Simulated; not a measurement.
# honeycomb BeO on Os(0001): work function and capacitance, part 2 of 3

Aim: how a film of honeycomb BeO changes the work function of Os(0001), and how thick it looks to a field.

Plane-wave DFT, PBEsol-D3(BJ), built-in PAW.

So far. Step 8 (Field on, atoms free, 6 atoms, units 1, field -0.1 V/Å): The dipole is -0.0234 e·Å. Step 9 (Response with the atoms relaxed): From the metal's top layer to the film's top atom it is 3.4 Å, gap included. Seen from far outside, the potential is that of a bare conductor whose surface lies 0.87 Å over the top atom: the vacuum-equivalent thickness, -0.87 Å.

## 10. Film on the metal, relaxed, 8 atoms, units 2

This step: plane-wave DFT, PBEsol-D3(BJ), built-in PAW.

System of this step: 2 units of honeycomb BeO on Os(0001). The cell holds 8 atoms: 4 Os, 2 O and 2 Be. Its edges and angles: a = 2.680 Å, b = 2.680 Å, c = 30.606 Å, α = 90.0°, β = 90.0°, γ = 120.0°. Regions: metal, 4 atoms (4 Os); film, 4 atoms (2 O and 2 Be). Vacuum lies along c.

The next thickness, treated alike, to see whether the work function has settled and what the added layers screen.

Contents of input.yaml:

```yaml
crystal:
  lattice:
    - [2.68, 0.0, 0.0]
    - [-1.34, 2.3209480821, 0.0]
    - [0.0, 0.0, 30.6056653321]
  atoms:
    - { symbol: Os, position: [0.33333333, 0.66666667, 0.2940632037] }
    - { symbol: Os, position: [0.0, 0.0, 0.3660070226] }
    - { symbol: Os, position: [0.33333333, 0.66666667, 0.4379508415] }
    - { symbol: Os, position: [0.0, 0.0, 0.5098946604] }
    - { symbol: O, position: [0.33333334, 0.66666666, 0.6111830973] }
    - { symbol: Be, position: [0.0, 0.0, 0.6111830973] }
    - { symbol: O, position: [0.66666667, 0.33333333, 0.7059367963] }
    - { symbol: Be, position: [0.33333334, 0.66666666, 0.7059367963] }
kpoints:
  mp_grid: { grid: [18, 18, 1] }
hamiltonian:
  xc: pbesol
  dispersion: d3bj
scf:
  occupations: { method: fermi_dirac, width: 0.1 }
  convergence: { dr2_threshold: 1.0e-09 }
efield:
  axis: 3
  dipole_correction: true
  ramp_position: 0.97
  ramp_width: 0.06
relax:
  f_tol: 0.005
  max_steps: 90
  constraints: [{ sites: [0, 1] }]
output:
  dos: { projected: true, e_range: [-8, 6] }
  bader: true
  write_potential: true
  write_density: true
  volumetric_format: npy
  elf: true
```

Command:

```bash
> dft run input.yaml --threads 4 --pin off --max-ram 12288MiB --backend cpu --events-out ev --progress --plain --runs-dir out
```

Elapsed: 63 s, on 4 threads of Arm Neoverse V1, shared host; peak memory 0.72 GiB.

The steps of the relaxation:

```csv
step,energy less that of the first step (eV),largest force component (eV/Å)
1,0.0000,1.4943
2,-0.0831,1.0641
3,-0.1120,0.1207
4,-0.1165,0.0696
5,-0.1169,0.0031
```

The run keeps the 6 symmetry operations that it works with, so distortions that break them were not tested.

The atoms that moved most (Å):

```csv
atom,dx,dy,dz,length
Os4,0.000,0.000,-0.150,0.150
O5,0.000,0.000,0.098,0.098
Be6,0.000,0.000,0.084,0.084
Os3,0.000,0.000,-0.047,0.047
Be8,0.000,0.000,-0.032,0.032
O7,0.000,0.000,-0.011,0.011
```

Numbers from this step:

```
energy at zero smearing        : -46311.7673 eV
work function, upper face      : 5.276 eV
dipole along the normal        : 0.009663 e·Å
step between the vacuum levels : -0.2811 eV
```

The density of states has structure finer than the step of the table below, so its rows give means over 0.25 eV, whole bins alone (the curve runs from -8 to 1.54 eV). Peaks (eV: height): -4.000: 9.96, -3.790: 12.0, -2.880: 11.3, -2.670: 12.9, -2.560: 10.7, -2.350: 11.3, -2.070: 9.72.

Density of states against energy, zero at the Fermi level; means over each step:

energy (eV), density of states (states/eV a cell) and a bar from the least value:
```
    -7.75        2.4 
    -7.50        2.7 #
    -7.25        3.4 ####
    -7.00        3.2 ###
    -6.75        4.2 #######
    -6.50        5.0 ##########
    -6.25        6.1 ##############
    -6.00        5.5 ############
    -5.75        4.4 ########
    -5.50        4.7 #########
    -5.25        6.5 ################
    -5.00        4.8 #########
    -4.75        6.2 ##############
    -4.50        5.8 #############
    -4.25        5.6 ############
    -4.00        6.6 ################
    -3.75        9.1 ##########################
    -3.50        7.8 #####################
    -3.25        7.0 ##################
    -3.00        7.2 ##################
    -2.75       10.2 ##############################
    -2.50        8.7 ########################
    -2.25        7.6 ####################
    -2.00        8.0 #####################
    -1.75        5.5 ############
    -1.50        4.6 ########
    -1.25        2.8 #
    -1.00        2.6 #
    -0.75        3.6 ####
    -0.50        4.2 #######
    -0.25        3.9 ######
     0.00        3.0 ##
     0.25        3.3 ###
     0.50        3.8 #####
     0.75        3.6 ####
     1.00        3.4 ####
     1.25        3.8 #####
```

Projected DOS per atom over height of the atomic layer and energy from the Fermi level. Layers: Os Os Os Os BeO BeO from below.

Ten even steps from '0' (0.00 states/eV) to '9' (2.16 states/eV), each cell a mean:
```
544500
433400
533400
422400
533500
432400
421300
643501
744713
966823
445633
655523
444434
233242
444431
454411
333311
344313
245330
145200
145200
023100
```
Columns: height of the atomic layer (Å) from 9 to 21.6 (not evenly spaced); rows upwards: energy from the Fermi level (eV) from -7.95 to 1.51.

ELF in the ca plane at fractional y = 0.667, with atoms of Os and O and Be within 0.2 Å of it. It is the smooth field of the valence electrons, not physical close to the nuclei.

Ten even steps from '0' (0.00) to '9' (0.81), each cell a mean:
```
45433434344355432100123320026888631000000000
45433444344345432100123320026888631000000000
34334345434334433101578852025787521000000000
33344478743433443103899984013444310000000000
33443675763444554104995896100000000000000000
33443675763444554104995896100000000000000000
33343478753433443103899994012333210000000000
34334345434334433102589862015787520000000000
```
Columns run along c (16.0 Å, from fractional 0.35 to 0.88 of the cell), rows up along a (2.7 Å). Atoms in or near the plane, at fractional coordinates: Os at (0.44, 0.33), O at (0.61, 0.33), Be at (0.70, 0.33).

Valence density in the ca plane at fractional y = 0.667, with atoms of Os and O and Be within 0.2 Å of it. It is the smooth field of the valence electrons, not physical close to the nuclei.

Ten even steps from '0' (0.0 e/Å³) to '9' (7.8 e/Å³), each cell a mean:
```
00000121000000001221000000000000000000000000
00000121000000001221000000000000001000000000
21000111000121000110000000000000000000000000
64100000002564100000000000231000000000000000
97200000003897200000000001673000000000000000
97200000003897200000000001673000000000000000
74100000002574100000000001341000000000000000
21000111000121000110000000010000000000000000
```
Columns run along c (16.0 Å, from fractional 0.30 to 0.82 of the cell), rows up along a (2.7 Å). Atoms in or near the plane, at fractional coordinates: Os at (0.44, 0.33), O at (0.61, 0.33), Be at (0.70, 0.33).

Electrostatic potential energy in the ca plane at fractional y = 0.667, with atoms of Os and O and Be within 0.2 Å of it. With pseudopotentials it is smooth inside the atoms' cores, unlike the true potential.

Values in eV, 5 rows by 16 columns, each cell a mean:
```
  2  -3 -22   2   0   1 -22   0   9   3   5  10   5  10  11  11
-12  -1 -12  -1 -16  -1 -12   3  10   3   6   9   3   8  11  11
-40   1   2 -11 -46 -10   3   8  10 -16  -7   7 -22   1  10  11
-43   1   4 -13 -48 -12   4   8  11 -23 -12   6 -29  -2  10  11
-22   0  -7  -3 -28  -3  -7   5  10   0   3   9  -2   6  11  11
```
Columns run along c (16.0 Å, from fractional 0.30 to 0.82 of the cell; values clipped at the 3rd and 97th percentile), rows up along a (2.7 Å). Atoms in or near the plane, at fractional coordinates: Os at (0.44, 0.33), O at (0.61, 0.33), Be at (0.70, 0.33).

The relaxation took 5 steps and lowered the energy by 0.12 eV; the largest force on the free atoms ends at 0.0031 eV/Å.

The work function is now 5.28 eV, -0.24 eV from the bare metal.

## 11. Atoms held, 8 atoms, units 2, field 0.1 V/Å

Contents of input.yaml:

```yaml
crystal:
  lattice:
    - [2.68, 0.0, 0.0]
    - [-1.34, 2.3209480821, 0.0]
    - [0.0, 0.0, 30.6056653321]
  atoms:
    - { symbol: Os, position: [0.3333333333, 0.6666666667, 0.2940632037] }
    - { symbol: Os, position: [0.0, 0.0, 0.3660070226] }
    - { symbol: Os, position: [0.3333333333, 0.6666666667, 0.4364195567] }
    - { symbol: Os, position: [0.0, 0.0, 0.5050041313] }
    - { symbol: O, position: [0.3333333333, 0.6666666667, 0.6143992666] }
    - { symbol: Be, position: [0.0, 0.0, 0.6139276184] }
    - { symbol: O, position: [0.6666666667, 0.3333333333, 0.7055905624] }
    - { symbol: Be, position: [0.3333333333, 0.6666666667, 0.7048827475] }
kpoints:
  mp_grid: { grid: [18, 18, 1] }
hamiltonian:
  xc: pbesol
  dispersion: d3bj
scf:
  occupations: { method: fermi_dirac, width: 0.1 }
  convergence: { dr2_threshold: 1.0e-10 }
efield:
  axis: 3
  dipole_correction: true
  ramp_position: 0.9552
  ramp_width: 0.0729
  amplitude: 0.1
output:
  write_potential: true
  write_density: true
  volumetric_format: npy
```

Wall time 21 s (4 threads); peak memory 0.69 GiB; 80 s of CPU time.

The dipole is 0.0572 e·Å.

## 12. Single point, 8 atoms, units 2, field -0.1 V/Å

input.yaml: that of step 11 with these lines changed.

```diff
@@ -27,3 +27,3 @@
   ramp_width: 0.0729
-  amplitude: 0.1
+  amplitude: -0.1
 output:
```

It took 19 s on 4 threads; peak memory 0.69 GiB; 73 s of CPU time.

The dipole is -0.0379 e·Å.

## 13. Field on, atoms free, 8 atoms, units 2, field 0.1 V/Å

The same pair of relaxations in the field for this thickness.

input.yaml: that of step 12 with these lines changed.

```diff
@@ -27,3 +27,7 @@
   ramp_width: 0.0729
-  amplitude: -0.1
+  amplitude: 0.1
+relax:
+  f_tol: 0.001
+  max_steps: 60
+  constraints: [{ sites: [0, 1] }]
 output:
```

It took 47 s on 4 threads; peak memory 0.63 GiB; 3.1 min of CPU time.

Relaxation path:

```csv
step,energy less that of the first step (eV),largest force component (eV/Å)
1,0.0000,0.0397
2,0.0000,0.0357
3,-0.0002,0.0024
4,-0.0002,0.0010
5,-0.0002,0.0001
```

The run keeps the 6 symmetry operations that it works with, so distortions that break them were not tested.

Final coordinates:

```xyz
8
Lattice="2.6800 0.0000 0.0000 -1.3400 2.3209 0.0000 0.0000 0.0000 30.6057" Properties=species:S:1:pos:R:3
Os    0.0000    1.5473    9.0000
Os    0.0000    0.0000   11.2019
Os    0.0000    1.5473   13.3570
Os    0.0000    0.0000   15.4558
O     0.0000    1.5473   18.7955
Be    0.0000    0.0000   18.7850
O     1.3400    0.7736   21.5919
Be    0.0000    1.5473   21.5750
```

The relaxation took 5 steps and lowered the energy by 1.8e-4 eV; the largest force on the free atoms ends at 6.9e-5 eV/Å.

The dipole is 0.0609 e·Å.

## 14. Field on, atoms free, 8 atoms, units 2, field -0.1 V/Å

input.yaml: that of step 13 with these lines changed.

```diff
@@ -27,3 +27,3 @@
   ramp_width: 0.0729
-  amplitude: 0.1
+  amplitude: -0.1
 relax:
```

It took 40 s on 4 threads; peak memory 0.64 GiB; 2.6 min of CPU time.

The steps of the relaxation:

```csv
step,energy less that of the first step (eV),largest force component (eV/Å)
1,0.0000,0.0448
2,0.0000,0.0406
3,-0.0002,0.0034
4,-0.0002,0.0007
```

Forces are held to the 6 operations that the run works with; a distortion that breaks them can't arise in this run.

The relaxation took 4 steps and lowered the energy by 2.1e-4 eV; the largest force on the free atoms ends at 7.3e-4 eV/Å.

The dipole is -0.0419 e·Å.

## 15. Film on the metal, relaxed, 10 atoms, units 3

System of this step: 3 units of honeycomb BeO on Os(0001). The cell holds 10 atoms: 4 Os, 3 O and 3 Be. Cell: a = 2.680 Å, b = 2.680 Å, c = 33.506 Å, α = 90.0°, β = 90.0°, γ = 120.0°. Regions: metal, 4 atoms (4 Os); film, 6 atoms (3 O and 3 Be). Vacuum lies along c.

Contents of input.yaml:

```yaml
crystal:
  lattice:
    - [2.68, 0.0, 0.0]
    - [-1.34, 2.3209480821, 0.0]
    - [0.0, 0.0, 33.5056653321]
  atoms:
    - { symbol: Os, position: [0.33333333, 0.66666667, 0.2686112904] }
    - { symbol: Os, position: [0.0, 0.0, 0.33432819] }
    - { symbol: Os, position: [0.33333333, 0.66666667, 0.4000450895] }
    - { symbol: Os, position: [0.0, 0.0, 0.4657619891] }
    - { symbol: O, position: [0.33333334, 0.66666666, 0.5582836558] }
    - { symbol: Be, position: [0.0, 0.0, 0.5582836558] }
    - { symbol: O, position: [0.66666667, 0.33333333, 0.6448361827] }
    - { symbol: Be, position: [0.33333334, 0.66666666, 0.6448361827] }
    - { symbol: O, position: [0.33333334, 0.66666666, 0.7313887096] }
    - { symbol: Be, position: [0.0, 0.0, 0.7313887096] }
kpoints:
  mp_grid: { grid: [18, 18, 1] }
hamiltonian:
  xc: pbesol
  dispersion: d3bj
scf:
  occupations: { method: fermi_dirac, width: 0.1 }
  convergence: { dr2_threshold: 1.0e-09 }
efield:
  axis: 3
  dipole_correction: true
  ramp_position: 0.97
  ramp_width: 0.06
relax:
  f_tol: 0.005
  max_steps: 90
  constraints: [{ sites: [0, 1] }]
output:
  write_potential: true
  write_density: true
  volumetric_format: npy
```

Wall time 84 s (4 threads); peak memory 0.73 GiB; 5.4 min of CPU time.

The steps of the relaxation:

```csv
step,energy less that of the first step (eV),largest force component (eV/Å)
1,0.0000,1.4912
2,-0.0821,1.0648
3,-0.1136,0.0806
4,-0.1179,0.1288
5,-0.1185,0.0038
6,-0.1186,0.0054
7,-0.1186,0.0045
```

Forces are held to the 6 operations that the run works with; a distortion that breaks them can't arise in this run.

The atoms that moved most (Å):

```csv
atom,dx,dy,dz,length
Be10,0.000,0.000,-0.155,0.155
Os4,0.000,0.000,-0.150,0.150
O9,0.000,0.000,-0.142,0.142
O5,0.000,0.000,0.089,0.089
Be6,0.000,0.000,0.075,0.075
Be8,0.000,0.000,-0.057,0.057
O7,0.000,0.000,-0.055,0.055
Os3,0.000,0.000,-0.047,0.047
```

The relaxed structure:

```cif
data_structure
_symmetry_space_group_name_H-M 'P 1'
_symmetry_Int_Tables_number 1
_cell_length_a 2.6800
_cell_length_b 2.6800
_cell_length_c 33.5057
_cell_angle_alpha 90.000
_cell_angle_beta 90.000
_cell_angle_gamma 120.000
_cell_volume 208.41
loop_
_atom_site_label
_atom_site_type_symbol
_atom_site_fract_x
_atom_site_fract_y
_atom_site_fract_z
_atom_site_occupancy
Os1 Os 0.33333 0.66667 0.26861 1
Os2 Os 0.00000 0.00000 0.33433 1
Os3 Os 0.33333 0.66667 0.39865 1
Os4 Os 0.00000 0.00000 0.46128 1
O5 O 0.33333 0.66667 0.56094 1
Be6 Be 0.00000 0.00000 0.56051 1
O7 O 0.66667 0.33333 0.64321 1
Be8 Be 0.33333 0.66667 0.64313 1
O9 O 0.33333 0.66667 0.72714 1
Be10 Be 0.00000 0.00000 0.72676 1
```

Running mean over 2.202 and then 2.9 Å of the planar mean; the ramp of the sawtooth is left out. The electron's electrostatic potential energy less the Fermi level by z:

z (Å), electron's electrostatic potential energy less the Fermi level (eV) and a bar from the least value:
```
        4        5.6 ##############################
        5        5.5 ##############################
        6        5.0 #############################
        7        1.4 ########################
        8       -4.7 ##############
        9      -10.4 ######
       10      -13.0 ##
       11      -13.5 #
       12      -13.7 
       13      -14.0 
       14      -14.0 
       15      -12.7 ##
       16       -8.2 #########
       17       -4.4 ###############
       18       -2.9 #################
       19       -3.2 #################
       20       -3.4 ################
       21       -3.3 ################
       22       -3.1 #################
       23       -3.2 #################
       24       -3.0 #################
       25       -1.6 ###################
       26        1.7 ########################
       27        4.5 ############################
       28        4.9 #############################
       29        5.0 #############################
       30        5.0 #############################
```

The relaxation took 7 steps and lowered the energy by 0.12 eV; the largest force on the free atoms ends at 0.0045 eV/Å.

By hand: a sheet of dipoles makes a step −p/(ε₀A) in the electron's potential. With e/ε₀ = 180.95 V·Å, p = 0.02072 e·Å and A = 6.22 Å², that is −180.95 × (0.02072) / 6.22 = -0.603 eV, and the two vacuum levels of the run differ by -0.603 eV.

The work function is now 4.95 eV, -0.56 eV from the bare metal.

## 16. Single point, 10 atoms, units 3, field 0.1 V/Å

Contents of input.yaml:

```yaml
crystal:
  lattice:
    - [2.68, 0.0, 0.0]
    - [-1.34, 2.3209480821, 0.0]
    - [0.0, 0.0, 33.5056653321]
  atoms:
    - { symbol: Os, position: [0.3333333333, 0.6666666667, 0.2686112904] }
    - { symbol: Os, position: [0.0, 0.0, 0.33432819] }
    - { symbol: Os, position: [0.3333333333, 0.6666666667, 0.3986495868] }
    - { symbol: Os, position: [0.0, 0.0, 0.4612843434] }
    - { symbol: O, position: [0.3333333333, 0.6666666667, 0.5609411946] }
    - { symbol: Be, position: [0.0, 0.0, 0.5605076416] }
    - { symbol: O, position: [0.6666666667, 0.3333333333, 0.6432084598] }
    - { symbol: Be, position: [0.3333333333, 0.6666666667, 0.6431262122] }
    - { symbol: O, position: [0.3333333333, 0.6666666667, 0.7271418953] }
    - { symbol: Be, position: [0.0, 0.0, 0.726764189] }
kpoints:
  mp_grid: { grid: [18, 18, 1] }
hamiltonian:
  xc: pbesol
  dispersion: d3bj
scf:
  occupations: { method: fermi_dirac, width: 0.1 }
  convergence: { dr2_threshold: 1.0e-10 }
efield:
  axis: 3
  dipole_correction: true
  ramp_position: 0.9554
  ramp_width: 0.0703
  amplitude: 0.1
output:
  write_potential: true
  write_density: true
  volumetric_format: npy
```

Elapsed: 30 s, on 4 threads; peak memory 0.79 GiB.

The dipole is 0.0746 e·Å.

## 17. Atoms held, 10 atoms, units 3, field -0.1 V/Å

input.yaml: that of step 16 with these lines changed.

```diff
@@ -29,3 +29,3 @@
   ramp_width: 0.0703
-  amplitude: 0.1
+  amplitude: -0.1
 output:
```

Run time: 25 s. Hardware: 4 threads; peak memory 0.79 GiB; 98 s of CPU time.

The dipole is -0.0331 e·Å.

(Part 2 of 3 ends here.)

[Logs are printed without paths, hosts, clocks, repeated set-up lines and the standing remarks that a program may print on its own settings, such as how far it seeks lower states.]

[Hosts, paths, dates, database ids (printed as entryN), source tags and the programs' standing remarks are cut or masked in the printed files.]

[Maps of the electrostatic potential energy from the program leave out the sawtooth potential of an applied field or a dipole correction, so their vacuum need not be flat; planar profiles and work functions include it.]
